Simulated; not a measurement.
## Scatterers in a linear Te chain

Wanted: T(E), conductance and thermopower of the chain with each of a few defects.

Program: an electronic-structure code. Level of theory: DFT PBE, plane waves, PAW; relaxation of a chain's period, in the first sound run; inputs show where later runs differ. Results are calculated unless marked as measured.

## Step 1: Starting point

The cell holds 1 atom: 1 Te. Cell: a = 7.500 Å, b = 7.500 Å, c = 2.567 Å, α = 90.0°, β = 90.0°, γ = 90.0°. Vacuum lies along a and b. The structure's axis is c.

## Step 2: The relaxed wire

Band widths follow the bond lengths, so the chain is relaxed first. The atoms and the third cell vector are free; the box across stays fixed as vacuum. Moments are seeded so that a magnetic state can form if it lies lower. A Fermi-Dirac smearing is set since the result may be a metal. The pressure printed is a third of the stress's trace over the whole box, vacuum included; only the stress along the axis is relaxed.

File input.yaml:

```yaml
crystal:
  lattice:
    - [7.5, 0.0, 0.0]
    - [0.0, 7.5, 0.0]
    - [0.0, 0.0, 2.5668]
  atoms:
    - { symbol: Te, position: [0.5, 0.5, 0.0], spin: 0.3 }
magnetization:
  spin_polarized: true
kpoints:
  mp_grid: { grid: [1, 1, 32] }
scf:
  occupations: { method: fermi_dirac, width: 0.05 }
hamiltonian:
  xc: pbe
relax:
  cell: { fix: [a, b, alpha, beta, gamma] }
  max_steps: 60
```

Run with:

```bash
$ dft run input.yaml --threads 4 --pin off --max-ram 8192MiB --backend cpu --events-out ev --progress --plain --runs-dir out
```

Numbers of over 12 decimals in the logs are rounded to 6 here.

The log of the run:

```text
Engine: dft, x86_64-unknown-linux-gnu
Pseudopotentials: kind: paw
Pseudopotential: Te, paw, valence charge 16, recommended cutoff 420 eV (normal), Te.paw
Functional definition: PBE
  parameter kappa = 0.804
  parameter beta = 0.066725
  exchange = pbe_x(kappa = kappa, mu = beta*pi^2/3)
  correlation = pbe_c(beta = beta)
Crystal: 1 atoms, lattice volume = 144.383 Å³
Basis set: ecut = 420 eV, 2849 PW (Γ), exchange–correlation on 108×108×36 points (8 copies of the dense FFT grid, shifted against one another)
Bands: 13, of which v1, the nominal top of the filled ones, is band 8 counted from 1 (7 counted from 0)
Symmetry: 16 space group operations
Space group: P4/mmm (ITA 123), of the structure as read, at distance tolerance 5.2e-5 Å
Magnetic group: BNS 123.339 (UNI 999), of the structure as read, at distance tolerance 5.2e-5 Å
k-points: 17 of 32
Non-local potential: Te, projectors of the file, l = 0: 2, l = 1: 2, l = 2: 2, l = 3: 2
PAW form: soft (Blöchl's): semilocal exchange-correlation on the pseudo side does not see the compensation charge
PAW one-centre angular grid: Te, 590 points (default); XC on 64 Gauss nodes
Initial density: superposition of atomic densities (neutral atoms: chi_scale 0, normalization atom)
Starting moments: Σ|m| = 0.3 μB on 1 of 1 site
Initial wavefunctions: pseudopotential atomic-orbital guess
Functional: x = pbe(κ = 0.804, μ = 0.219515), c = pbe(β = 0.066725)
iter 1 solved again at ethr=1.43e-4 eV; its pass at ethr=3.10e-3 eV (dr2=2.30e-2 eV) is discarded
SCF iter   1: F=—  HF=-6979.100768 eV  |F-HF|=—  |Δ(HF+E_count)|=         —  Δρ=6.98e-3 (↑6.98e-3 ↓6.68e-3)  dr2=2.56e-2  dr2_m=5.82e-2  M=0.039 μB ∫|m|=0.039 μB  β_m=0.30  ethr=1.43e-4  ⟨swp⟩=1.6  Hψ=3747  notcnv=0
preconditioner: auto → Resta (q_TF=auto, 1.891 Å⁻¹)  ε∞=1.5  [insulator: Δε(μ)=0.305 eV  Ē_g=9.624 eV  σ=0.050 eV  W_gap=0.59  n_scr=20 (ndim 8)  ℏωp=7.0 eV  f_vac=0.655  D(μ)=0.84/eV (n_scr^D=4)  ε∞_Penn≈1.5  vacuum switching on, ρ_ref=6.7e-3 e/Å³]
spin=Collinear: Resta preconditioning applied to the charge; magnetization (m = ρ↑ − ρ↓) channel mixes plain (no charge-response kernel on spin).
SCF iter   2: F=—  HF=-6979.100864 eV  |F-HF|=—  |Δ(HF+E_count)|=   9.60e-5  Δρ=4.96e-3 (↑4.96e-3 ↓4.68e-3)  dr2=1.18e-2  dr2_m=2.90e-2  M=0.033 μB ∫|m|=0.033 μB  β_m=0.30  ethr=1.43e-4  ⟨swp⟩=2.0  Hψ=542  notcnv=0
SCF iter   3: F=—  HF=-6979.100477 eV  |F-HF|=—  |Δ(HF+E_count)|=   3.88e-4  Δρ=3.39e-3 (↑3.39e-3 ↓3.24e-3)  dr2=4.40e-4  dr2_m=1.45e-2  M=0.028 μB ∫|m|=0.028 μB  β_m=0.30  ethr=7.35e-5  ⟨swp⟩=2.3  Hψ=725  notcnv=0
SCF iter   4: F=—  HF=-6979.101675 eV  |F-HF|=—  |Δ(HF+E_count)|=   1.20e-3  Δρ=2.37e-3 (↑2.37e-3 ↓2.32e-3)  dr2=1.20e-4  dr2_m=7.26e-3  M=0.023 μB ∫|m|=0.023 μB  β_m=0.30  ethr=2.75e-6  ⟨swp⟩=2.1  Hψ=542  notcnv=0
SCF iter   5: F=—  HF=-6979.102362 eV  |F-HF|=—  |Δ(HF+E_count)|=   6.87e-4  Δρ=1.68e-3 (↑1.64e-3 ↓1.68e-3)  dr2=3.93e-6  dr2_m=3.65e-3  M=0.019 μB ∫|m|=0.019 μB  β_m=0.30  ethr=7.51e-7  ⟨swp⟩=1.9  Hψ=665  notcnv=0
SCF iter   6: F=—  HF=-6979.102724 eV  |F-HF|=—  |Δ(HF+E_count)|=   3.62e-4  Δρ=1.18e-3 (↑1.17e-3 ↓1.18e-3)  dr2=2.98e-7  dr2_m=1.84e-3  M=0.016 μB ∫|m|=0.016 μB  β_m=0.30  ethr=2.46e-8  ⟨swp⟩=2.4  Hψ=687  notcnv=0
SCF iter   7: F=—  HF=-6979.102919 eV  |F-HF|=—  |Δ(HF+E_count)|=   1.96e-4  Δρ=8.39e-4 (↑8.39e-4 ↓8.38e-4)  dr2=5.98e-8  dr2_m=9.30e-4  M=0.013 μB ∫|m|=0.013 μB  β_m=0.30  ethr=1.86e-9  ⟨swp⟩=2.5  Hψ=683  notcnv=0
Mixer restart at iter 7: flushing history
spin-set hold released at iteration 7 (site moments contracting): the magnetisation degrees of freedom join the quasi-Newton model from the next iteration; the mixer history was flushed
SCF iter   8: F=—  HF=-6979.103027 eV  |F-HF|=—  |Δ(HF+E_count)|=   1.08e-4  Δρ=5.98e-4 (↑5.98e-4 ↓5.98e-4)  dr2=2.98e-8  dr2_m=4.73e-4  M=0.011 μB ∫|m|=0.011 μB  β_m=0.65  ethr=3.74e-10  ⟨swp⟩=3.0  Hψ=816  notcnv=0
SCF iter   9: F=—  HF=-6979.103170 eV  |F-HF|=—  |Δ(HF+E_count)|=   1.43e-4  Δρ=4.30e-5 (↑4.30e-5 ↓4.30e-5)  dr2=7.15e-10  dr2_m=2.45e-6  M=0.003 μB ∫|m|=0.003 μB  β_m=0.82  ethr=1.87e-10  ⟨swp⟩=4.0  Hψ=922  notcnv=0
SCF iter  10: F=—  HF=-6979.103188 eV  |F-HF|=—  |Δ(HF+E_count)|=   1.73e-5  Δρ=2.13e-5 (↑2.13e-5 ↓2.12e-5)  dr2=3.87e-11  dr2_m=5.98e-7  M=0.002 μB ∫|m|=0.002 μB  β_m=0.91  ethr=4.47e-12  ⟨swp⟩=4.9  Hψ=1379  notcnv=0
SCF iter  11: F=—  HF=-6979.103190 eV  |F-HF|=—  |Δ(HF+E_count)|=   2.07e-6  Δρ=1.46e-6 (↑1.40e-6 ↓1.46e-6)  dr2=4.91e-11  dr2_m=2.70e-9  M=0.000 μB ∫|m|=0.000 μB  β_m=0.96  ethr=1.00e-12  ⟨swp⟩=5.0  Hψ=1385  notcnv=0
SCF iter  12: F=-6979.103190 eV  HF=-6979.103190 eV  |F-HF|=3.09e-11  |Δ(HF+E_count)|=   1.09e-8  Δρ=1.32e-7 (↑1.32e-7 ↓1.28e-7)  dr2=3.93e-11  dr2_m=1.44e-11  M=0.000 μB ∫|m|=0.000 μB  ethr=1.00e-12  ⟨swp⟩=4.0  Hψ=1198  notcnv=0
WARN: the starting moments were not kept: the SCF closed with an absolute magnetisation of 5.2e-6 μB, where they sum to 0.3 μB in size (1 site). That is at most 0.1 of that sum. Measured as dr2_m measures the in/out step, that magnetisation stands 3.4e-12 eV from none, at or under the dr2_threshold of 1.0e-7 eV: it is no larger than a step whose dr2_m would equal this threshold. The system may hold no moment; this SC [...]
SCF 1 converged in 12 iterations: F = -6979.103190 eV  dr2 = 3.93e-11
  greatest PAW one-centre occupation: 0.998 electrons in one spin orbital (limit 2), on the Te atom at site 0 (counted from 0), in its partial waves of l = 2
relax step   1: F+E_penalty+E_count = -6979.10318964 eV  Δ(F+E_penalty+E_count) = +0.000e0 eV  max|allowed force component| = 0.000e0 eV/Å  Δτ_max = 0.0000 Å  P = +2.470 GPa  Ω = 144.383 Å³  fix = [a, b, alpha, beta, gamma]  reactions: a +0.160, b +0.160 GPa  (12 SCF iters, dr2 threshold 1.00e-7 eV, accepted)
Crystal: 1 atoms, lattice volume = 151.421 Å³
Basis set: ecut = 420 eV, 3017 PW (Γ), exchange–correlation on 108×108×36 points (8 copies of the dense FFT grid, shifted against one another)
Initial density: handed on by an earlier stage of this run
Starting moments: Σ|m| = 0.3 μB on 1 of 1 site; this step starts from the density that it was given
Initial wavefunctions: those handed on with the density
iter 1 solved again at ethr=5.26e-5 eV; its pass at ethr=3.10e-3 eV (dr2=8.42e-3 eV) is discarded
SCF iter   1: F=—  HF=-6979.292162 eV  |F-HF|=—  |Δ(HF+E_count)|=         —  Δρ=9.85e-4 (↑7.13e-4 ↓9.85e-4)  dr2=8.82e-3  dr2_m=1.01e-4  M=-0.001 μB ∫|m|=0.002 μB  β_m=0.30  ethr=5.26e-5  ⟨swp⟩=1.9  Hψ=3629  notcnv=0
[...]
iter 5 did not close the SCF: its close was put off for a magnetic moment that had not settled (scf_convergence_deferred on its scf_iter line)
SCF iter   5: F=-6979.304686 eV  HF=-6979.304686 eV  |F-HF|=4.36e-9  |Δ(HF+E_count)|=   1.64e-7  Δρ=1.31e-6 (↑1.31e-6 ↓8.99e-7)  dr2=8.65e-9  dr2_m=7.78e-10  M=-0.000 μB ∫|m|=0.000 μB  β_m=0.77  ethr=5.23e-10  ⟨swp⟩=2.5  Hψ=1491  notcnv=0
iter 6 did not close the SCF: its close was put off for a magnetic moment that had not settled (scf_convergence_deferred on its scf_iter line)
SCF iter   6: F=-6979.304686 eV  HF=-6979.304686 eV  |F-HF|=1.59e-10  |Δ(HF+E_count)|=   1.57e-9  Δρ=3.06e-7 (↑3.06e-7 ↓2.51e-7)  dr2=4.64e-11  dr2_m=9.91e-11  M=-0.000 μB ∫|m|=0.000 μB  β_m=0.88  ethr=5.41e-11  ⟨swp⟩=2.0  Hψ=1370  notcnv=0
SCF iter   7: F=-6979.304686 eV  HF=-6979.304686 eV  |F-HF|=1.82e-11  |Δ(HF+E_count)|=  2.78e-10  Δρ=8.95e-8 (↑7.07e-8 ↓8.95e-8)  dr2=1.28e-12  dr2_m=8.70e-12  M=-0.000 μB ∫|m|=0.000 μB  ethr=1.00e-12  ⟨swp⟩=1.0  Hψ=1180  notcnv=0
the starting moments were not kept: the SCF closed with an absolute magnetisation of 7.6e-6 μB, where they sum to 0.3 μB in size (1 site). That is at most 0.1 of that sum. Measured as dr2_m measures the in/out step, that magnetisation stands 8.1e-12 eV from none, at or under the dr2_threshold of 1.0e-7 eV: it is no larger than a step whose dr2_m would equal this threshold.
SCF 3 converged in 7 iterations: F = -6979.304686 eV  dr2 = 1.28e-12
relax step   3: F+E_penalty+E_count = -6979.30468618 eV  Δ(F+E_penalty+E_count) = -1.618e-2 eV  max|allowed force component| = 0.000e0 eV/Å  Δτ_max = 0.0000 Å  P = +0.279 GPa  Ω = 153.754 Å³  energy of the carried Pulay correction = -3.881e-4 eV  fix = [a, b, alpha, beta, gamma]  reactions: a +0.163, b +0.163 GPa  (7 SCF iters, dr2 threshold 1.00e-7 eV, accepted)
[...]
relax step   4: F+E_penalty+E_count = -6979.30642268 eV  Δ(F+E_penalty+E_count) = -1.737e-3 eV  max|allowed force component| = 0.000e0 eV/Å  Δτ_max = 0.0000 Å  P = +0.118 GPa  Ω = 154.829 Å³  energy of the carried Pulay correction = -4.315e-4 eV  fix = [a, b, alpha, beta, gamma]  reactions: a +0.163, b +0.163 GPa  (7 SCF iters, dr2 threshold 1.00e-7 eV, accepted)
Basis set: ecut = 420 eV, 3089 PW (Γ), exchange–correlation on 108×108×40 points (8 copies of the dense FFT grid, shifted against one another)
Initial wavefunctions: pseudopotential atomic-orbital guess (no wavefunctions were taken with the density)
iter 1 solved again at ethr=9.52e-7 eV; its pass at ethr=3.10e-3 eV (dr2=1.52e-4 eV) is discarded
SCF iter   1: F=—  HF=-6979.305131 eV  |F-HF|=—  |Δ(HF+E_count)|=         —  Δρ=7.91e-5 (↑7.91e-5 ↓7.91e-5)  dr2=1.04e-6  dr2_m=3.53e-12  M=-0.000 μB ∫|m|=0.000 μB  β_m=0.30  ethr=9.52e-7  ⟨swp⟩=3.0  Hψ=4193  notcnv=0
preconditioner: auto → none  [insulator: Δε(μ)=0.204 eV  Ē_g=10.476 eV  σ=0.050 eV  W_gap=0.68  n_scr=12 (ndim 8)  ℏωp=7.3 eV  f_vac=0.663  D(μ)=1.15/eV (n_scr^D=4)  ε∞_Penn≈1.5]
SCF iter   2: F=—  HF=-6979.306071 eV  |F-HF|=—  |Δ(HF+E_count)|=   9.39e-4  Δρ=5.53e-5 (↑5.53e-5 ↓5.53e-5)  dr2=4.71e-7  dr2_m=1.89e-12  M=-0.000 μB ∫|m|=0.000 μB  β_m=0.57  ethr=6.50e-9  ⟨swp⟩=3.0  Hψ=750  notcnv=0
SCF iter   3: F=—  HF=-6979.306760 eV  |F-HF|=—  |Δ(HF+E_count)|=   6.89e-4  Δρ=6.16e-6 (↑6.16e-6 ↓6.16e-6)  dr2=1.41e-8  dr2_m=5.64e-13  M=-0.000 μB ∫|m|=0.000 μB  β_m=0.61  ethr=2.94e-9  ⟨swp⟩=2.2  Hψ=870  notcnv=0
SCF iter   4: F=—  HF=-6979.306766 eV  |F-HF|=—  |Δ(HF+E_count)|=   6.54e-6  Δρ=1.21e-6 (↑1.21e-6 ↓1.21e-6)  dr2=8.08e-10  dr2_m=2.33e-13  M=-0.000 μB ∫|m|=0.000 μB  β_m=0.66  ethr=8.79e-11  ⟨swp⟩=3.1  Hψ=804  notcnv=0
SCF iter   5: F=—  HF=-6979.306796 eV  |F-HF|=—  |Δ(HF+E_count)|=   3.01e-5  Δρ=2.04e-7 (↑1.97e-7 ↓2.04e-7)  dr2=5.95e-10  dr2_m=8.17e-14  M=-0.000 μB ∫|m|=0.000 μB  β_m=0.83  ethr=5.05e-12  ⟨swp⟩=3.2  Hψ=688  notcnv=0
SCF iter   6: F=—  HF=-6979.306796 eV  |F-HF|=—  |Δ(HF+E_count)|=   1.69e-8  Δρ=2.08e-7 (↑2.08e-7 ↓2.06e-7)  dr2=1.19e-9  dr2_m=6.37e-15  M=-0.000 μB ∫|m|=0.000 μB  β_m=0.65  ethr=3.72e-12  ⟨swp⟩=2.8  Hψ=592  notcnv=0
SCF iter   7: F=—  HF=-6979.306796 eV  |F-HF|=—  |Δ(HF+E_count)|=   1.86e-9  Δρ=7.14e-8 (↑7.14e-8 ↓6.94e-8)  dr2=1.35e-10  dr2_m=4.40e-15  M=-0.000 μB ∫|m|=0.000 μB  β_m=0.79  ethr=3.72e-12  ⟨swp⟩=2.0  Hψ=544  notcnv=0
SCF iter   8: F=-6979.306796 eV  HF=-6979.306796 eV  |F-HF|=7.28e-12  |Δ(HF+E_count)|=  1.08e-10  Δρ=1.63e-8 (↑1.63e-8 ↓1.45e-8)  dr2=5.87e-12  dr2_m=2.98e-15  M=-0.000 μB ∫|m|=0.000 μB  ethr=1.00e-12  ⟨swp⟩=5.0  Hψ=1787  notcnv=0
the starting moments were not kept: the SCF closed with an absolute magnetisation of 1.4e-7 μB, where they sum to 0.3 μB in size (1 site). That is at most 0.1 of that sum. Measured as dr2_m measures the in/out step, that magnetisation stands 3.1e-15 eV from none, at or under the dr2_threshold of 1.0e-11 eV: it is no larger than a step whose dr2_m would equal this threshold.
SCF 5 converged in 8 iterations: F = -6979.306796 eV  dr2 = 5.87e-12
relax step   5: F+E_penalty+E_count = -6979.30679614 eV  Δ(F+E_penalty+E_count) = -3.735e-4 eV  max|allowed force component| = 0.000e0 eV/Å  Δτ_max = 0.0000 Å  P = +0.117 GPa  Ω = 154.829 Å³  fix = [a, b, alpha, beta, gamma]  reactions: a +0.162, b +0.162 GPa  stress off target by 2.77e-2 GPa on what of the cell is left free  SCF on the basis re-selected at this cell (its energy is not comparable with the rows above)  (8 SCF iters)
basis re-selected at this cell: Δ(F+E_penalty+E_count) = -3.735e-4 eV, ΔP = -0.001 GPa vs the last step (what re-selecting the basis moved, of the pressure what is left beyond the Pulay correction that the steps carried, after the strain that the cell walked since its last selection, with what the two solves' SCF thresholds leave and, on support functions, any second-order correction that the steps lacked; it is no measure of the basis error at this ecutwfc). The dense FFT grid was sized anew with the basis: this SCF ran on 54×54×20 points, the steps before it on 54×54×18, so part of this shift can come from that change (see relax.cell in the input reference). [rest of the remark cut]
SCF converged after 8 iterations
Magnetization: -0.0000 μB (8.0000 up, 8.0000 down)
Absolute magnetization: 0.0000 μB (∫|ρ↑−ρ↓|, with the PAW one-centre terms)
Spin contamination: 0.0000 ħ² per cell (⟨S²⟩ above its minimum at these occupations)
Per-site moments (μB) at R_I (Å): [(-7.472513722814776e-8, 1.135416)]
Free energy (F): -6979.306796 eV
Harris-Foulkes:  -6979.306796 eV  (|F-HF|=7.28e-12)
Internal energy: -6979.297667 eV  (E = F + TS)
E sigma→0 (E₀):  -6979.302232 eV
Entropy (-TS):   -0.009129 eV (-9.129 meV/atom)
Fermi energy:    -2.186168 eV
--- Per-component energies (eV) ---
  E_band       = -431.600301
  E_kinetic    = 179.384717
  E_local      = -3171.791000  (includes V_loc(G=0)·N_el)
  E_nonlocal   = -310.261516
  E_hartree    = 1676.653074
  E_xc         = -123.077775
  E_vxc        = -102.387039  (∫ρ·V_xc dr)
  E_paw        = -4662.257691  (= ΣΔE_a)
  E_vpaw       = -379.851263  (= ΣTr[D̂ρ^β])
  E_aug_tail   = -0.000192  (compensation charges beyond the density's cutoff)
  E_ewald      = -567.947284
  E_smearing   = -0.009129  (= −TS)
  E_closure    = -0.000000  (closes the sum)
  Σ components = -6979.306796   (vs F -6979.306796, Δ=0.00e0)
--- Forces (eV/Å), atoms counted from 1 ---
  atom   1  Te     0.00000000    -0.00000000    -0.00000000
  max |Σ_I F_I| component: 2.52e-29 eV/Å
--- Stress (GPa, compression-positive) ---
        0.161883      -0.000000       0.000000
       -0.000000       0.161883      -0.000000
       -0.000000      -0.000000       0.027726
  P = ⅓ Tr σ = 0.1172 GPa (1.172 kbar)
--- Relaxed structure (4 steps of the walk, 4 accepted, 1 SCFs on fresh bases) ---
  F+E_penalty+E_count = -6979.30679614 eV   max|allowed force component| = 0.000e0 eV/Å   (the final SCF, on the basis selected at the relaxed cell)
  cell:  # Å, volume = 154.8295 Å³
    - [7.5, 0.0, 0.0]
    - [0.0, 7.5, 0.0]
    - [0.0, 0.0, 2.752524]
  atoms:
    - { symbol: Te, position: [0.5, 0.5, 0.0] }
```

The job ended after 5 s (4 threads of Intel Xeon Platinum 8375C at 2.90GHz (Ice Lake), shared host; peak memory 0.49 GiB; 17 s of CPU time).

Relaxation path:

| step | energy less that of the first step (eV) | largest force component (eV/Å) | pressure (GPa) | volume (Å³) |
| --- | --- | --- | --- | --- |
| 1 | 0.0000 | 0.0000 | 2.47 | 144.38 |
| 2 | -0.1853 | 0.0000 | 0.70 | 151.42 |
| 3 | -0.2015 | 0.0000 | 0.28 | 153.75 |
| 4 | -0.2032 | 0.0000 | 0.12 | 154.83 |
| 5* | -0.2036 | 0.0000 | 0.12 | 154.83 |

Relaxation steps marked * repeat the geometry before them on a plane-wave basis chosen anew for their cell, so energy and pressure can jump there.

| cell as run | before | after | change |
| --- | --- | --- | --- |
| c (Å) | 2.567 | 2.753 | +7.2 % |

The relaxed structure:

```
Te
1.0
     7.50000    0.00000    0.00000
     0.00000    7.50000    0.00000
     0.00000    0.00000    2.75252
Te
1
Cartesian
  3.7500 3.7500 0.0000
```

This step gave:

```yaml
energy_at_zero_smearing: -6979.3022 eV
cell_length_along_the_wire: 2.753 Å
```

The cell's length comes to 2.753 Å with no moment.

[end of part 1 of 6]

[Logs are printed without paths, hosts, clocks, repeated set-up lines and the standing remarks that a program may print on its own settings, such as how far it seeks lower states.]

[Hosts, paths, dates, database ids (printed as entryN), source tags and the programs' standing remarks are cut or masked in the printed files.]
